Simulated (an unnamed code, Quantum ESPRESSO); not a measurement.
# Screening and band shifts of 1T-CaCl2, 1 layer, part 2 of 6

How does 1T-CaCl2, 1 layer respond to a gate-like field without added charge?

Quantum ESPRESSO 7.5; plane-wave DFT, PBE, SG15 norm-conserving pseudopotentials; geometry and cross-check by the unnamed code with PAW datasets.

So far: The structure; Geometry from the unnamed code.

### 3. SCF with pw.x: no field

The zero-field run is the reference. tefield and dipfield are on already, so that all runs share k-points and boundary.

Level of this step: plane-wave DFT, PBE, SG15 norm-conserving pseudopotentials (Quantum ESPRESSO 7.5).

File f0.in:

```
&control
  prefix = 'f0'
  outdir = './out'
  pseudo_dir = './pseudo'
  calculation = 'scf'
  tprnfor = .true.
  tefield = .true.
  dipfield = .true.
/
&system
  ibrav = 0
  nat = 3
  ntyp = 2
  ecutwfc = 60
  ecutrho = 240
  occupations = 'smearing'
  smearing = 'fd'
  degauss = 0.004
  edir = 3
  emaxpos = 0.97
  eopreg = 0.04
  eamp = 0.0
/
&electrons
  conv_thr = 1e-09
  mixing_beta = 0.4
  electron_maxstep = 120
  mixing_mode = 'plain'
/
ATOMIC_SPECIES
  Cl  35.4500  Cl_ONCV_PBE-1.2.upf
  Ca  40.0780  Ca_ONCV_PBE-1.2.upf
CELL_PARAMETERS angstrom
  4.12747139601433 0.00000000000000 -0.00000000000000
  -2.06373569800717 3.57449508234204 0.00000000000000
  -0.00000000000000 0.00000000000000 20.24731416150000
ATOMIC_POSITIONS crystal
  Cl  0.666666666667 0.333333333333 0.430760730442
  Ca  0.000000000000 0.000000000000 0.500000025663
  Cl  0.333333333333 0.666666666667 0.569239243894
K_POINTS automatic
  12 12 1 0 0 0
```

Command:

```
$ OMP_NUM_THREADS=1 mpirun -n 4 pw.x -nk 4 -in f0.in > f0.out
```

What it wrote:

```text
Program PWSCF v.7.5 starts
[citation notice left out]

     Parallel version (MPI & OpenMP), running on       4 processor cores
     Number of MPI processes:                 4
     Threads/MPI process:                     1

     MPI processes distributed on     1 nodes
[...]
Current dimensions of program PWSCF are:
     Max number of different atomic species (ntypx) = 10
     Max number of k-points (npk) =  40000
     Max angular momentum in pseudopotentials (lmaxx) =  4
     Presently no symmetry can be used with electric field

     K-points division:     npool     =       4
     Subspace diagonalization in iterative solution of the eigenvalue problem:
     a serial algorithm will be used

     G-vector sticks info
     --------------------
     sticks:   dense  smooth     PW     G-vecs:    dense   smooth      PW
     Sum        1015    1015    313               126663   126663   21369

     Using Slab Decomposition

     bravais-lattice index     =            0
     lattice parameter (alat)  =       7.7998  a.u.
     unit-cell volume          =    2015.8713 (a.u.)^3
     number of atoms/cell      =            3
     number of atomic types    =            2
     number of electrons       =        24.00
     number of Kohn-Sham states=           16
     kinetic-energy cutoff     =      60.0000  Ry
     charge density cutoff     =     240.0000  Ry
     scf convergence threshold =      1.0E-09
     mixing beta               =       0.4000
     number of iterations used =            8  plain     mixing
     Exchange-correlation= PBE
                           (   1   4   3   4   0   0   0)

     celldm(1)=   7.799791  celldm(2)=   0.000000  celldm(3)=   0.000000
     celldm(4)=   0.000000  celldm(5)=   0.000000  celldm(6)=   0.000000

     crystal axes: (cart. coord. in units of alat)
               a(1) = (   1.000000   0.000000  -0.000000 )
               a(2) = (  -0.500000   0.866025   0.000000 )
               a(3) = (  -0.000000   0.000000   4.905501 )

     reciprocal axes: (cart. coord. in units 2 pi/alat)
               b(1) = (  1.000000  0.577350  0.000000 )
               b(2) = ( -0.000000  1.154701 -0.000000 )
               b(3) = (  0.000000  0.000000  0.203853 )

     PseudoPot. # 1 for Cl read from file:
     ./pseudo/Cl_ONCV_PBE-1.2.upf
     Pseudo is Norm-conserving, Zval =  7.0
     Generated using ONCVPSP code by D. R. Hamann
     Using radial grid of  602 points,  4 beta functions with:
                l(1) =   0
                l(2) =   0
                l(3) =   1
                l(4) =   1

     PseudoPot. # 2 for Ca read from file:
     ./pseudo/Ca_ONCV_PBE-1.2.upf
     Pseudo is Norm-conserving, Zval = 10.0
     Generated using ONCVPSP code by D. R. Hamann
     Using radial grid of  602 points,  6 beta functions with:
                l(1) =   0
                l(2) =   0
                l(3) =   1
                l(4) =   1
                l(5) =   2
                l(6) =   2

     atomic species   valence    mass     pseudopotential
     Cl                7.00    35.45000     Cl( 1.00)
     Ca               10.00    40.07800     Ca( 1.00)

     No symmetry found

   Cartesian axes

     site n.     atom                  positions (alat units)
         1        Cl     tau(   1) = (   0.5000000   0.2886751   2.1130971  )
         2        Ca     tau(   2) = (   0.0000000   0.0000000   2.4527505  )
         3        Cl     tau(   3) = (  -0.0000000   0.5773503   2.7924036  )

     number of k points=    74  Fermi-Dirac smearing, width (Ry)=  0.0040
                       cart. coord. in units 2pi/alat
        k(    1) = (   0.0000000   0.0000000   0.0000000), wk =   0.0138889
        k(    2) = (   0.0000000   0.0962250   0.0000000), wk =   0.0277778
        k(    3) = (   0.0000000   0.1924501   0.0000000), wk =   0.0277778
        k(    4) = (   0.0000000   0.2886751   0.0000000), wk =   0.0277778
        k(    5) = (   0.0000000   0.3849002   0.0000000), wk =   0.0277778
        k(    6) = (   0.0000000   0.4811252   0.0000000), wk =   0.0277778
        k(    7) = (   0.0000000  -0.5773503   0.0000000), wk =   0.0138889
        k(    8) = (   0.0833333   0.0481125   0.0000000), wk =   0.0277778
        k(    9) = (   0.0833333   0.1443376   0.0000000), wk =   0.0277778
        k(   10) = (   0.0833333   0.2405626   0.0000000), wk =   0.0277778
[...]
k(   74) = (  -0.5000000  -0.8660254   0.0000000), wk =   0.0138889

     Dense  grid:   126663 G-vectors     FFT dimensions: (  40,  40, 192)

     Initial potential from superposition of free atoms

     starting charge      23.7867, renormalised to      24.0000

     negative rho (up, down):  3.773E-04 0.000E+00

     Adding external electric field

     Computed dipole along edir(3) :
        Dipole                0.0000 Ry au,          0.0000 Debye
        Dipole field          0.0000 Ry au,

        Potential amp.       -0.0000 Ry
        Total length         36.7314 bohr

     Starting wfcs are random

     Self-consistent Calculation

     iteration #  1     ecut=    60.00 Ry     beta= 0.40
     Davidson diagonalization with overlap
     ethr =  1.00E-02,  avg # of iterations = 12.4

     Threshold (ethr) on eigenvalues was too large:
     Diagonalizing with lowered threshold

     Davidson diagonalization with overlap
     ethr =  1.97E-04,  avg # of iterations =  9.4

     negative rho (up, down):  1.400E-04 0.000E+00

     Adding external electric field

     Computed dipole along edir(3) :
        Dipole                0.0001 Ry au,          0.0004 Debye
        Dipole field          0.0000 Ry au,

        Potential amp.       -0.0001 Ry
        Total length         36.7314 bohr

     total energy              =    -134.64735458 Ry
     estimated scf accuracy    <       0.05424442 Ry

     iteration #  2     ecut=    60.00 Ry     beta= 0.40
[...]
negative rho (up, down):  5.405E-05 0.000E+00

[...]
Dipole                0.0002 Ry au,          0.0006 Debye
[...]
total energy              =    -134.65509070 Ry
     estimated scf accuracy    <       0.00705766 Ry

     iteration #  3     ecut=    60.00 Ry     beta= 0.40
[...]
c_bands:  1 eigenvalues not converged
     c_bands:  2 eigenvalues not converged
[...]
negative rho (up, down):  5.757E-06 0.000E+00

[...]
Dipole               -0.0001 Ry au,         -0.0002 Debye
[...]
total energy              =    -134.65686166 Ry
     estimated scf accuracy    <       0.00150782 Ry

     iteration #  4     ecut=    60.00 Ry     beta= 0.40
[...]
c_bands:  1 eigenvalues not converged
     c_bands:  1 eigenvalues not converged
     c_bands:  1 eigenvalues not converged
[...]
negative rho (up, down):  5.931E-08 0.000E+00

[...]
Dipole                0.0001 Ry au,          0.0003 Debye
[...]
total energy              =    -134.65706248 Ry
     estimated scf accuracy    <       0.00013956 Ry

     iteration #  5     ecut=    60.00 Ry     beta= 0.40
[...]
c_bands:  1 eigenvalues not converged
     c_bands:  1 eigenvalues not converged
[...]
negative rho (up, down):  1.472E-07 0.000E+00

[...]
Dipole               -0.0000 Ry au,         -0.0000 Debye
[...]
total energy              =    -134.65709743 Ry
     estimated scf accuracy    <       0.00000508 Ry

     iteration #  6     ecut=    60.00 Ry     beta= 0.40
[...]
negative rho (up, down):  4.748E-08 0.000E+00

[...]
Dipole                0.0001 Ry au,          0.0001 Debye
[...]
total energy              =    -134.65709929 Ry
     estimated scf accuracy    <       0.00000121 Ry

     iteration #  7     ecut=    60.00 Ry     beta= 0.40
[...]
negative rho (up, down):  3.018E-08 0.000E+00

[...]
Dipole               -0.0000 Ry au,         -0.0000 Debye
[...]
total energy              =    -134.65709971 Ry
     estimated scf accuracy    <       0.00000084 Ry

     iteration #  8     ecut=    60.00 Ry     beta= 0.40
[...]
Dipole                0.0000 Ry au,          0.0000 Debye
[...]
total energy              =    -134.65709986 Ry
     estimated scf accuracy    <       0.00000001 Ry

     iteration #  9     ecut=    60.00 Ry     beta= 0.40
[...]
Dipole                0.0000 Ry au,          0.0000 Debye
[...]
total energy              =    -134.65709987 Ry
     estimated scf accuracy    <       0.00000002 Ry

     iteration # 10     ecut=    60.00 Ry     beta= 0.40
[...]
Dipole                0.0000 Ry au,          0.0000 Debye
[...]
total energy              =    -134.65709987 Ry
     estimated scf accuracy    <          4.2E-09 Ry

     iteration # 11     ecut=    60.00 Ry     beta= 0.40
[...]
Dipole                0.0000 Ry au,          0.0000 Debye
[...]
End of self-consistent calculation

          k = 0.0000 0.0000 0.0000 ( 15935 PWs)   bands (ev):

   -43.6032 -24.6681 -24.5731 -24.5731 -18.1108 -17.6809  -6.9656  -6.3813
    -6.3813  -5.6031  -5.6031  -5.5820   0.6144   0.9830   0.9830   1.6332

          k = 0.0000 0.0962 0.0000 ( 15883 PWs)   bands (ev):

   -43.6028 -24.6656 -24.5818 -24.5745 -18.0881 -17.6867  -6.9418  -6.4474
    -6.3735  -5.7062  -5.6334  -5.5397   0.7569   0.9443   1.0537   1.6399

          k = 0.0000 0.1925 0.0000 ( 15853 PWs)   bands (ev):

   -43.6017 -24.6588 -24.6050 -24.5783 -18.0262 -17.7023  -6.8903  -6.5850
    -6.3511  -5.9446  -5.7153  -5.4800   0.7458   1.2296   1.2468   1.6427

          k = 0.0000 0.2887 0.0000 ( 15841 PWs)   bands (ev):

   -43.6003 -24.6518 -24.6341 -24.5835 -17.9428 -17.7219  -6.8950  -6.7115
    -6.3165  -6.1393  -5.8272  -5.4858   0.6087   1.5107   1.5344   1.7527

          k = 0.0000 0.3849 0.0000 ( 15828 PWs)   bands (ev):

   -43.5988 -24.6705 -24.6368 -24.5887 -17.8651 -17.7350  -7.0554  -6.7617
    -6.2714  -6.1463  -5.9455  -5.5746   0.4799   1.6397   1.7751   2.0603

          k = 0.0000 0.4811 0.0000 ( 15762 PWs)   bands (ev):

   -43.5977 -24.6923 -24.6303 -24.5925 -17.8247 -17.7277  -7.2269  -6.7731
    -6.2155  -6.0527  -6.0316  -5.7173   0.3873   1.7064   1.9683   2.4335

[...]
the Fermi energy is    -2.4192 ev

!    total energy              =    -134.65709987 Ry
     estimated scf accuracy    <          2.6E-10 Ry
     smearing contrib. (-TS)   =       0.00000000 Ry
     internal energy E=F+TS    =    -134.65709987 Ry

     The total energy is F=E-TS. E is the sum of the following terms:
     one-electron contribution =    -600.34605214 Ry
     hartree contribution      =     300.41500623 Ry
     xc contribution           =     -21.97955385 Ry
     ewald contribution        =     187.25349989 Ry
     electric field correction =       0.00000000 Ry

     convergence has been achieved in  11 iterations

     Forces acting on atoms (cartesian axes, Ry/au):

     atom    1 type  1   force =    -0.00000003   -0.00000009   -0.00006491
     atom    2 type  2   force =     0.00000003    0.00000004   -0.00000017
     atom    3 type  1   force =     0.00000000    0.00000005    0.00006508

     Total force =     0.000092     Total SCF correction =     0.000004

[...]
=------------------------------------------------------------------------------=
   JOB DONE.
=------------------------------------------------------------------------------=
```

Hardware: 4 MPI ranks of Arm Neoverse V2, shared host.

This step gave:

* free energy: -1832.1032 eV
* Fermi energy: -2.419 eV
* dipole along the normal: 0 e·Å
* valence top, on the run's zero: -5.470 eV
* conduction bottom, on the run's zero: 0.3537 eV
* gap by band count: 5.824 eV

The run needed 11 iterations to bring the estimated error under 1e-09 Ry.

### 4. Potential by pp.x

The vacuum level is read from the electrostatic potential (plot_num = 11), averaged over planes.

File f0.pot.in:

```
&inputpp
  prefix = 'f0'
  outdir = './out'
  filplot = 'f0.pot.dat'
  plot_num = 11
/
```

Command:

```
$ OMP_NUM_THREADS=1 mpirun -n 4 pp.x -in f0.pot.in > f0.pot.out
```

Numbers from this step:

| Quantity | Value |
| --- | --- |
| slope of the potential above | -1.85e-6 eV/Å |
| upper vacuum line continued to the top atoms, over the valence top | 8.171 eV |
| slope of the potential below | 1.57e-6 eV/Å |
| lower vacuum line continued to the bottom atoms, over the valence top | 8.171 eV |
| vacuum level at the upper face over the valence top of the mesh | 8.171 eV |
| vacuum level at the lower face over the valence top of the mesh | 8.171 eV |

The vacuum is flat to 0.1 meV/Å, so its level is well defined. Inside the slab the curve depends on the local part of the pseudopotentials; only the vacuum level has a meaning of its own.

(Part 2 of 6 ends here.)

[Logs are printed without paths, hosts, clocks, repeated set-up lines and the standing remarks that a program may print on its own settings, such as how far it seeks lower states.]

[Hosts, paths, dates, database ids (printed as entryN), source tags and the programs' standing remarks are cut or masked in the printed files.]

[Maps of the electrostatic potential energy from the unnamed code leave out the sawtooth potential of an applied field or a dipole correction, so their vacuum need not be flat; planar profiles and work functions include it.]
